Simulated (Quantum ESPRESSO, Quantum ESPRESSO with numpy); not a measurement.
## AlGa3Sb4 (ordered alloy, x = 0.75, cubic ordering, run in its primitive cell, cell built by hand): Seebeck coefficient, 300 K against p-type doping, fitted and tested on a withheld row

The structure was built from a prototype and need not be the compound's stable phase.

System: AlGa3Sb4 (ordered alloy, x = 0.75, cubic ordering, run in its primitive cell, cell built by hand), 3 Ga, 1 Al and 4 Sb in the cell, space group P-43m. Cell as run: a = 6.110, b = 6.110, c = 6.110 Å, angles 90.0, 90.0, 90.0°, 8 atoms.

Method: DFT PBEsol, scalar-relativistic, plane waves, GBRV ultrasoft pseudopotentials (Quantum ESPRESSO 7.5). Settings shared by all rows: cutoff 45 Ry. The valence top is 3-fold degenerate, so holes have several branches whose masses depend on direction. Spin–orbit coupling, left out here, would split a branch off, which lowers the hole density of states and the p-type Seebeck coefficient. Semilocal functionals usually give gaps that are too small, and light masses that are too light along with them. Spin–orbit coupling is left out, which can shift and split bands of the heavier elements.

Mean of the diagonal.

The table, with one value held back:

```csv
p-type doping (cm⁻³),"Seebeck coefficient, 300 K (μV/K)"
1.000e17,674.4
1.000e18,499.7
3.000e18,406.8
1.000e19,?
3.000e19,222.8
1.000e20,131.0
3.000e20,60.0
1.000e21,48.2
```

Q: What Seebeck coefficient, 300 K should the row at p-type doping = 1.000e19 cm⁻³ hold? Fit a suitable law to the other rows.

**Law.** For a non-degenerate semiconductor the Seebeck coefficient moves by (k/e) ln 10 = 198 μV/K for each decade of carriers, a straight line in log10 n. Only rows with |S| over 200 μV/K (a picked bound, near the onset of degeneracy) and past any maximum of |S| are used. In symbols, S = c0 + c1 log10 n, with Seebeck coefficient, 300 K in μV/K.

**Fit.** Least squares on 4 rows: the means are 18.2385 for log10 n and 450.925 for the value; the sums about the means are Sxx = 3.18153 and Sxy = -581.463. So c1 = Sxy/Sxx = -182.762 and c0 = 450.925 − c1 × 18.2385 = 3784.23.

```csv
p-type doping (cm⁻³),log10 n,computed,fit,computed − fit
1.000e17,17,674.4,677.28,-2.88
1.000e18,18,499.7,494.51,5.19
3.000e18,18.477,406.8,407.34,-0.54
3.000e19,19.477,222.8,224.57,-1.77
```

The slope is -183 μV/K a decade, 92 % of the non-degenerate 198.

**Prediction.** At p-type doping = 1.000e19 cm⁻³, log10 n = 19, so the law predicts 311.75 μV/K. The computed value is 308.1 μV/K, 3.65 below the prediction (1.2 % of it). The row lies between fitted rows, so this is an interpolation. The miss is about equal to the rms residual of the fit, 3.11.

Wall times in the study that this comes from, which may hold more runs than are used here (Quantum ESPRESSO's pw.x, PBEsol, AlGa3Sb4, 8 atoms, cutoff 45 Ry), all on 4 MPI ranks of Intel Xeon Platinum 8488C (Sapphire Rapids), shared host:

| run | k-mesh | dense mesh | runs | wall time |
| --- | --- | --- | --- | --- |
| SCF | 4×4×4 | – | 1 | 53 s |
| cell relaxation | 6×6×6 | – | 1 | 6 min |
| SCF | 6×6×6 | – | 1 | 82 s |
| states at fixed density | 8×8×8 | 8×8×8 | 1 | 67 s |
| bands at fixed density | – | – | 2 | 1.8 to 6 min each |

Each time is that of one step. Some steps read the files of earlier runs, which need not all be listed here.

[Launcher and loader lines and one remark on files are left out of these logs.]

[Logs are printed without paths, hosts, clocks, repeated set-up lines and the standing remarks that a program may print on its own settings, such as how far it seeks lower states.]

[Hosts, paths, dates, database ids (printed as entryN), source tags and the programs' standing remarks are cut or masked in the printed files.]
